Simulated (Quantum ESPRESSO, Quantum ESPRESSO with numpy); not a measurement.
# Strain and the band edges of KScSe2 (invented, CuAu-ordered zincblende type), part 3 of 3

What does a small strain do to the gap and valleys of KScSe2 (invented, CuAu-ordered zincblende type)? The cell was relaxed beforehand at this level; its volume lies 19.0 % under that of the starting entry.

Quantum ESPRESSO 7.5; DFT PBE, scalar-relativistic, plane waves, SG15 norm-conserving pseudopotentials.

So far. Step 2 (Ground state): At this level the gap is 2.28 eV on the k-mesh of the self-consistent run, which can miss the band edges. Step 3 (Curvature at the band edges): The refined gap is 2.277 eV, within a few meV of the value on the ground-state mesh.

## Step 15: Strained cell: along z, -1 %

File bands.in:

```
&control
  verbosity = 'high'
   calculation = 'bands'
   prefix = 'x'
   outdir = './tmp'
   pseudo_dir = './pseudo'
/
&system
  nbnd = 24
   ibrav = 0
   nat = 4
   ntyp = 3
   ecutwfc = 60.0
   occupations = 'fixed'
/
&electrons
  diago_full_acc = .true.
  diago_thr_init = 1.0d-9
   conv_thr = 1.0d-10
   mixing_beta = 0.7
   electron_maxstep = 100
/
ATOMIC_SPECIES
 K      39.0983  K.upf
 Sc     44.9559  Sc.upf
 Se     78.9710  Se.upf
CELL_PARAMETERS angstrom
     4.312750582    0.000000000    0.000000000
     0.000000000    4.312750582    0.000000000
     0.000000000    0.000000000    7.570177823
ATOMIC_POSITIONS crystal
 K      0.000000000   0.000000000   0.000000000
 Sc     0.500000000   0.500000000   0.500000000
 Se     0.000000000   0.500000000   0.310772763
 Se     0.500000000   0.000000000   0.689227237
K_POINTS crystal
 3
   0.500000000  0.500000000  0.500000000 1
   0.000000000  0.000000000  0.500000000 1
   0.000000000  0.000000000  0.000000000 1
```

Run with:

```
> OMP_NUM_THREADS=1 mpirun -n 4 pw.x -nk 4 -in bands.in > bands.out
```

Output:

```text
[banner, memory and clock lines left out]
Program PWSCF v.7.5

     Atomic positions and unit cell read from directory:
     ./tmp/x.save/

     Message from routine setup:
     using ibrav=0 with symmetry is DISCOURAGED, use correct ibrav instead

     Message from routine divide_et_impera:
     suboptimal parallelization: some nodes have no k-points

     G-vector sticks info

     bravais-lattice index     =            0
     lattice parameter (alat)  =       8.1499  a.u.
     unit-cell volume          =     950.1920 (a.u.)^3
     number of atoms/cell      =            4
[...]
k = 0.5000 0.5000 0.2849 (  7480 PWs)   bands (ev):

   -46.1807 -26.5326 -24.8470 -24.7625 -24.7625 -10.1772 -10.1772  -9.9826
    -7.9258  -7.9258   0.5231   1.1696   1.2811   2.0552   2.0552   2.2506
     5.0453   5.0453   5.6978   5.7958   6.4475   8.4251   8.5746   8.5746

          k = 0.0000 0.0000 0.2849 (  7452 PWs)   bands (ev):

[...]
k = 0.0000 0.0000 0.0000 (  7495 PWs)   bands (ev):

[...]
-8.4216  -7.9193   0.7391   1.5050   1.5050   1.6022   2.7545   2.7545
     5.4891   5.6539   5.6685   6.2594   7.2927   7.2927   8.1531   8.5488

     XML data file, pseudopotentials, collected wavefunctions
```

Wall time 4.7 s (4 MPI ranks of Arm Neoverse V2, shared host); peak memory 0.14 GiB; 19 s of CPU time.

From the highest filled level of the list; bands 1 to 16 are filled. Levels at the listed points:

| k1 | k2 | k3 | band 14 (eV) | band 15 (eV) | band 16 (eV) | band 17 (eV) | band 18 (eV) | band 19 (eV) |
| --- | --- | --- | --- | --- | --- | --- | --- | --- |
| 0.5 | 0.5 | 0.5 | -0.6993 | -0.6993 | -0.5038 | 2.291 | 2.291 | 2.943 |
| 0 | 0 | 0.5 | -1.245 | -0.015 | -0.015 | 2.642 | 2.915 | 3.198 |
| 0 | 0 | 0 | -1.152 | 0 | 0 | 2.735 | 2.9 | 2.914 |

## Step 16: Deformation potentials

Levels of different cells share no zero. Differences between bands need none; single edges are taken against the potential at the nuclei and a deep semicore band.

This step: DFT PBE, scalar-relativistic, plane waves, SG15 norm-conserving pseudopotentials (Quantum ESPRESSO with numpy post-processing).

This step gave:

```yaml
modulus_for_uniform_scaling_voigt: 26.1 GPa
conduction_volume_potential: 1.893 eV, from the deepest semicore band
valence_volume_potential: 2.325 eV, from the deepest semicore band
longitudinal_constants: 39.8, 39.8, 46 GPa, along x, y and z of the run's Cartesian frame, ions relaxed
effective_acoustic_potentials: 1.98, 3.65 eV, electrons and holes, as the scattering model takes them: the volume part, with a shear part where a uniaxial potential or b and d were obtained; below cubic symmetry the r.m.s. over the strain directions that were run, each counted once
bulk_modulus: 25.2 GPa
volume_deformation_potential_of_the_gap: -0.432 eV, dE_gap/dlnV
pressure_coefficient_of_the_gap: 7.4 meV/GPa
```

Central differences at +-0.01; hydro per unit volume strain; mean over a degenerate set; potential at the nuclei: smooth potential under a Gaussian of 0.2 Å, mean over atoms; neither reference gives absolute potentials. Deformation, by row:

| strain | band | point | kx (Å⁻¹) | ky (Å⁻¹) | kz (Å⁻¹) | dE/d(strain), from the electrostatic potential at the nuclei (eV) | the same from the deepest semicore band (eV) | lowest branch less the mean (eV) | highest branch less the mean (eV) |
| --- | --- | --- | --- | --- | --- | --- | --- | --- | --- |
| hydro | conduction | A | -0.728 | -0.728 | -0.411 | 1.306 | 1.893 | 0 | 0 |
| hydro | conduction | Z | 0 | 0 | -0.411 | 0.735 | 1.322 | - | - |
| hydro | valence | Γ | 0 | 0 | 0 | 1.738 | 2.325 | 0 | 0 |
| xx | conduction | A | -0.728 | -0.728 | -0.411 | 0.621 | 1.68 | -0.527 | 0.527 |
| xx | conduction | Z | 0 | 0 | -0.411 | 0.25 | 1.309 | - | - |
| xx | valence | Γ | 0 | 0 | 0 | 0.573 | 1.632 | -3.398 | 3.398 |
| zz | conduction | A | -0.728 | -0.728 | -0.411 | 2.696 | 2.183 | 0 | 0 |
| zz | conduction | Z | 0 | 0 | -0.411 | 1.821 | 1.309 | - | - |
| zz | valence | Γ | 0 | 0 | 0 | 4.043 | 3.531 | 0 | 0 |

One per cent more volume, by uniform scaling, moves the gap of 2.28 eV by -4 meV.

## Step 17: Summary of results

```yaml
modulus_for_uniform_scaling_voigt: 26.1 GPa
conduction_volume_potential: 1.893 eV, from the deepest semicore band
valence_volume_potential: 2.325 eV, from the deepest semicore band
longitudinal_constants: 39.8, 39.8, 46 GPa, along x, y and z of the run's Cartesian frame, ions relaxed
effective_acoustic_potentials: 1.98, 3.65 eV, electrons and holes, as the scattering model takes them: the volume part, with a shear part where a uniaxial potential or b and d were obtained; below cubic symmetry the r.m.s. over the strain directions that were run, each counted once
bulk_modulus: 25.2 GPa
volume_deformation_potential_of_the_gap: -0.432 eV, dE_gap/dlnV
pressure_coefficient_of_the_gap: 7.4 meV/GPa
```

The gap changes by -0.43 eV per unit of uniform volume strain, and by 7 meV per GPa of hydrostatic pressure. Uniform shrinking of the cell opens the gap. Pressure strains the axes unevenly, so the pressure coefficient follows from the strain along each axis and is not the volume potential over the bulk modulus. Differences between bands need no reference. Shifts of a single edge depend on the reference, and neither one used here is absolute. Spin–orbit coupling is left out, which can shift and split bands of the heavier elements. The structure was built on a prototype and is not known to exist; its stability against other structures was not tested. Below cubic symmetry pressure strains the axes unequally, so the pressure coefficient is built from the potentials along the axes and differs from −a/B.

[Launcher and loader lines and one remark on files are left out of these logs.]

[Logs are printed without paths, hosts, clocks, repeated set-up lines and the standing remarks that a program may print on its own settings, such as how far it seeks lower states.]

[Hosts, paths, dates, database ids (printed as entryN), source tags and the programs' standing remarks are cut or masked in the printed files.]
